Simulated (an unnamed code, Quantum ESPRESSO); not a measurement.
# Ru(0001) under a row of overlayers, part 5 of 9

Wanted: work-function changes of Ru(0001) along a row of adsorbates.

Quantum ESPRESSO 7.5; plane-wave DFT, PBE, GBRV ultrasoft pseudopotentials; geometry by the unnamed code with PAW datasets.

So far. Step 6 (Self-consistent run, Si overlayer): The covered face stands at 5.05 eV against 5.07 eV when clean. Step 6 (Self-consistent run, Si overlayer): Inside the slab this potential holds the local part of the pseudopotentials, which can be repulsive at the nuclei; only its value in the vacuum has a meaning of its own.

## (7) Projected density of states, Si overlayer

Input file Si.pdos.in:

```
&projwfc
  prefix = 'Si.esm'
  outdir = './out'
  filpdos = 'Si.pdos'
  Emin = -13.067
  Emax = -1.067
  DeltaE = 0.1
  ngauss = 0
  degauss = 0.01
/
```

On the command line:

```
OMP_NUM_THREADS=1 mpirun -n 4 projwfc.x -in Si.pdos.in > Si.pdos.out
```

Numbers of over 12 decimals in the logs are rounded to 6 here.

Log:

```text
[banner, memory and clock lines left out]
Program PROJWFC v.7.5 starts

          URL

     ./out/Si.esm.save/

     IMPORTANT: XC functional enforced from input :
     Exchange-correlation= PBE
                           (   1   4   3   4   0   0   0)
     Any further DFT definition will be discarded
     Please, verify this is what you really want

     negative rho (up, down):  3.128E-01 0.000E+00

     Gaussian broadening (read from input): ngauss,degauss=   0    0.010000

     Calling projwave ....
     one sub-group per band group will be used

     linear algebra parallelized on   4 procs

  Problem Sizes
  natomwfc =           56
  nx       =           28
  nbnd     =           41
  nkstot   =           19
  npwx     =         1173
  nkb      =           90

     Atomic states used for projection
     (read from pseudopotential files):

     state #   1: atom   1 (Ru ), wfc  1 (l=0 m= 1)
     state #   2: atom   1 (Ru ), wfc  2 (l=1 m= 1)
     state #   3: atom   1 (Ru ), wfc  2 (l=1 m= 2)
     state #   4: atom   1 (Ru ), wfc  2 (l=1 m= 3)
     state #   5: atom   1 (Ru ), wfc  3 (l=2 m= 1)
     state #   6: atom   1 (Ru ), wfc  3 (l=2 m= 2)
     state #   7: atom   1 (Ru ), wfc  3 (l=2 m= 3)
     state #   8: atom   1 (Ru ), wfc  3 (l=2 m= 4)
     state #   9: atom   1 (Ru ), wfc  3 (l=2 m= 5)
     state #  10: atom   1 (Ru ), wfc  4 (l=0 m= 1)
     state #  11: atom   1 (Ru ), wfc  5 (l=1 m= 1)
     state #  12: atom   1 (Ru ), wfc  5 (l=1 m= 2)
     state #  13: atom   1 (Ru ), wfc  5 (l=1 m= 3)
     state #  14: atom   2 (Ru ), wfc  1 (l=0 m= 1)
     state #  15: atom   2 (Ru ), wfc  2 (l=1 m= 1)
     state #  16: atom   2 (Ru ), wfc  2 (l=1 m= 2)
     state #  17: atom   2 (Ru ), wfc  2 (l=1 m= 3)
     state #  18: atom   2 (Ru ), wfc  3 (l=2 m= 1)
     state #  19: atom   2 (Ru ), wfc  3 (l=2 m= 2)
     state #  20: atom   2 (Ru ), wfc  3 (l=2 m= 3)
     state #  21: atom   2 (Ru ), wfc  3 (l=2 m= 4)
     state #  22: atom   2 (Ru ), wfc  3 (l=2 m= 5)
     state #  23: atom   2 (Ru ), wfc  4 (l=0 m= 1)
     state #  24: atom   2 (Ru ), wfc  5 (l=1 m= 1)
     state #  25: atom   2 (Ru ), wfc  5 (l=1 m= 2)
     state #  26: atom   2 (Ru ), wfc  5 (l=1 m= 3)
     state #  27: atom   3 (Ru ), wfc  1 (l=0 m= 1)
     state #  28: atom   3 (Ru ), wfc  2 (l=1 m= 1)
     state #  29: atom   3 (Ru ), wfc  2 (l=1 m= 2)
     state #  30: atom   3 (Ru ), wfc  2 (l=1 m= 3)
     state #  31: atom   3 (Ru ), wfc  3 (l=2 m= 1)
     state #  32: atom   3 (Ru ), wfc  3 (l=2 m= 2)
     state #  33: atom   3 (Ru ), wfc  3 (l=2 m= 3)
     state #  34: atom   3 (Ru ), wfc  3 (l=2 m= 4)
     state #  35: atom   3 (Ru ), wfc  3 (l=2 m= 5)
     state #  36: atom   3 (Ru ), wfc  4 (l=0 m= 1)
     state #  37: atom   3 (Ru ), wfc  5 (l=1 m= 1)
     state #  38: atom   3 (Ru ), wfc  5 (l=1 m= 2)
     state #  39: atom   3 (Ru ), wfc  5 (l=1 m= 3)
     state #  40: atom   4 (Ru ), wfc  1 (l=0 m= 1)
     state #  41: atom   4 (Ru ), wfc  2 (l=1 m= 1)
     state #  42: atom   4 (Ru ), wfc  2 (l=1 m= 2)
     state #  43: atom   4 (Ru ), wfc  2 (l=1 m= 3)
     state #  44: atom   4 (Ru ), wfc  3 (l=2 m= 1)
     state #  45: atom   4 (Ru ), wfc  3 (l=2 m= 2)
     state #  46: atom   4 (Ru ), wfc  3 (l=2 m= 3)
     state #  47: atom   4 (Ru ), wfc  3 (l=2 m= 4)
     state #  48: atom   4 (Ru ), wfc  3 (l=2 m= 5)
     state #  49: atom   4 (Ru ), wfc  4 (l=0 m= 1)
     state #  50: atom   4 (Ru ), wfc  5 (l=1 m= 1)
     state #  51: atom   4 (Ru ), wfc  5 (l=1 m= 2)
     state #  52: atom   4 (Ru ), wfc  5 (l=1 m= 3)
     state #  53: atom   5 (Si ), wfc  1 (l=0 m= 1)
     state #  54: atom   5 (Si ), wfc  2 (l=1 m= 1)
     state #  55: atom   5 (Si ), wfc  2 (l=1 m= 2)
     state #  56: atom   5 (Si ), wfc  2 (l=1 m= 3)

[... projections of each state ...]
Lowdin Charges:

     Atom #   1: total charge =  15.9704, s =  2.3640,
     Atom #   1: total charge =  15.9704, p =  6.9073, pz=  2.2364, px=  2.3354, py=  2.3354,
     Atom #   1: total charge =  15.9704, d =  6.6991, dz2=  1.2899, dxz=  1.3816, dyz=  1.3816, dx2-y2=  1.3230, dxy=  1.3230,
     Atom #   2: total charge =  15.9782, s =  2.3077,
     Atom #   2: total charge =  15.9782, p =  7.0607, pz=  2.3611, px=  2.3498, py=  2.3498,
     Atom #   2: total charge =  15.9782, d =  6.6098, dz2=  1.3364, dxz=  1.2922, dyz=  1.2922, dx2-y2=  1.3446, dxy=  1.3446,
     Atom #   3: total charge =  15.9935, s =  2.3036,
     Atom #   3: total charge =  15.9935, p =  7.0480, pz=  2.3568, px=  2.3456, py=  2.3456,
     Atom #   3: total charge =  15.9935, d =  6.6418, dz2=  1.2986, dxz=  1.3488, dyz=  1.3488, dx2-y2=  1.3228, dxy=  1.3228,
     Atom #   4: total charge =  16.3343, s =  2.3460,
     Atom #   4: total charge =  16.3343, p =  7.1740, pz=  2.4029, px=  2.3855, py=  2.3855,
     Atom #   4: total charge =  16.3343, d =  6.8143, dz2=  1.3130, dxz=  1.4280, dyz=  1.4280, dx2-y2=  1.3227, dxy=  1.3227,
     Atom #   5: total charge =   3.5488, s =  1.2656,
     Atom #   5: total charge =   3.5488, p =  2.2833, pz=  0.8767, px=  0.7033, py=  0.7033,
     Atom #   5: total charge =   3.5488, d =  0.0000, dz2=  0.0000, dxz=  0.0000, dyz=  0.0000, dx2-y2=  0.0000, dxy=  0.0000,
     Spilling Parameter:   0.0026

Note: The following floating-point exceptions are signalling: IEEE_DIVIDE_BY_ZERO IEEE_UNDERFLOW_FLAG
Note: The following floating-point exceptions are signalling: IEEE_DIVIDE_BY_ZERO IEEE_UNDERFLOW_FLAG
Note: The following floating-point exceptions are signalling: IEEE_DIVIDE_BY_ZERO IEEE_UNDERFLOW_FLAG
Note: The following floating-point exceptions are signalling: IEEE_DIVIDE_BY_ZERO IEEE_UNDERFLOW_FLAG
```

Read from the output:

* spilling of the projection: 0.0026

Projected DOS an atom over height of the atomic layer and energy from the Fermi level. Columns are the atomic layers from the bottom up.

Ten even steps from '_' (0.00 states/eV) to '@' (2.52 states/eV), each cell a mean:
```
##****==::
**++++==..
==--::--__
**::--==..
##--==**--
++--====..
##++==++..
@@**++==__
++******..
++**##**..
::----++::
++++++==..
==++++++..
==++--==..
--++====..
--####==..
..++++::__
__........
__________
__________
______....
__________
```
Columns: height of the atomic layer (Å) from -4.24 to 4.24; rows upwards: energy from the Fermi level (eV) from -8.00 to 1.10.

The atomic orbitals miss 0.3 % of the occupied states; for empty states the projections can miss much more.

## (8) Geometry from the unnamed code, Sn overlayer

Level of this step: plane-wave DFT, PBE, unnamed-code PAW (unnamed code).

System of this step: Ru(0001), 4 layers, one monolayer of Sn on fcc sites. The cell holds 5 atoms: 4 Ru and 1 Sn. Cell: a = 2.700 Å, b = 2.700 Å, c = 25.415 Å, α = 90.0°, β = 90.0°, γ = 60.0°. It derives from Ru. Vacuum lies along c.

Input file input.yaml:

```yaml
crystal:
  lattice:
    - [2.7, 0.0, 0.0]
    - [1.35, 2.3382685902, 0.0]
    - [0.0, 0.0, 25.4152]
  atoms:
    - { symbol: Ru, position: [0.6666666667, 0.6666666667, 0.3265762221] }
    - { symbol: Ru, position: [0.0, 0.0, 0.4107148478] }
    - { symbol: Ru, position: [0.6666666667, 0.6666666667, 0.4948534735] }
    - { symbol: Ru, position: [0.0, 0.0, 0.5789920992] }
    - { symbol: Sn, position: [0.3333333333, 0.3333333333, 0.6728688367] }
kpoints:
  mp_grid: { grid: [12, 12, 1] }
hamiltonian:
  xc: pbe
scf:
  occupations: { method: fermi_dirac, width: 0.1 }
  convergence: { dr2_threshold: 1.0e-08 }
efield:
  axis: 3
  dipole_correction: true
  ramp_position: 0.97
  ramp_width: 0.04
relax:
  f_tol: 0.01
  constraints: [{ sites: [0, 1] }]
output:
  write_potential: true
  write_density: true
  volumetric_format: npy
```

On the command line:

```
dft run input.yaml --threads 4 --pin off --max-ram 8192MiB --backend cpu --events-out ev --progress --plain --runs-dir out
```

Log:

```text
[...]
Crystal: 5 atoms, lattice volume = 160.454 Å³
Basis set: ecut = 420 eV, 3199 PW (Γ), exchange–correlation on 40×40×360 points (8 copies of the dense FFT grid, shifted against one another)
Bands: 47, of which v1, the nominal top of the filled ones, is band 39 counted from 1 (38 counted from 0)
Symmetry: 6 space group operations
[...]
--- Relaxed structure (5 steps of the walk, 4 accepted, 0 SCFs on fresh bases) ---
  F+E_penalty+E_count = -29536.26947656 eV   max|allowed force component| = 8.852e-4 eV/Å
  atoms:
    - { symbol: Ru, position: [0.666667, 0.666667, 0.3265762221] }
[...]
- { symbol: Ru, position: [0.666667, 0.666667, 0.495059] }
[...]
- { symbol: Sn, position: [0.333333, 0.333333, 0.674885] }
[key lines of the parts left out:]
SCF converged after 7 iterations
Free energy (F): -29536.269477 eV
Fermi energy:    7.669620 eV
Dipole field:    D = 0.057380 V/Å  (p = 0.050881 e·Å, saw-weighted, corrected)
Work function:   Φ+ = 3.5813 eV   Φ− = 5.0396 eV
```

Run time: 17 s. Hardware: 4 threads; peak memory 0.45 GiB; 65 s of CPU time.

Relaxation path:

| step | energy less that of the first step (eV) | largest force component (eV/Å) |
| --- | --- | --- |
| 1 | 0.0000 | 0.4138 |
| 2 | 0.0025 | 0.3185 |
| 3 | -0.0102 | 0.1109 |
| 4 | -0.0108 | 0.0197 |
| 5 | -0.0110 | 0.0009 |

Relaxation step 2 was tried and not accepted.

Forces are held to the 6 operations that the run works with; a distortion that breaks them can't arise in this run.

The atoms that moved most (Å):

| atom | dx | dy | dz | length |
| --- | --- | --- | --- | --- |
| Sn5 | 0.000 | 0.000 | 0.051 | 0.051 |
| Ru4 | 0.000 | 0.000 | -0.015 | 0.015 |
| Ru3 | 0.000 | 0.000 | 0.005 | 0.005 |

The relaxed structure:

```xyz
5
Lattice="2.7000 0.0000 0.0000 1.3500 2.3383 0.0000 0.0000 0.0000 25.4152" Properties=species:S:1:pos:R:3
Ru    2.7000    1.5588    8.3000
Ru    0.0000    0.0000   10.4384
Ru    2.7000    1.5588   12.5820
Ru    0.0000    0.0000   14.7006
Sn    1.3500    0.7794   17.1523
```

The relaxation lowers the energy by 2 meV an atom. Held were the atoms numbered 1 and 2; the forces quoted are those on the free ones.

This step gave:

| Quantity | Value |
| --- | --- |
| free energy | -29536.2695 eV |
| energy at zero smearing | -29536.1932 eV |
| smearing term TS | 0.1525 eV |
| Fermi energy | 7.670 eV |
| work function of the upper face | 3.581 eV |
| work function of the lower face | 5.040 eV |
| dipole along the normal | 0.05088 e·Å |

[end of part 5 of 9]

[Logs are printed without paths, hosts, clocks, repeated set-up lines and the standing remarks that a program may print on its own settings, such as how far it seeks lower states.]

[Hosts, paths, dates, database ids (printed as entryN), source tags and the programs' standing remarks are cut or masked in the printed files.]

[Maps of the electrostatic potential energy from the unnamed code leave out the sawtooth potential of an applied field or a dipole correction, so their vacuum need not be flat; planar profiles and work functions include it.]
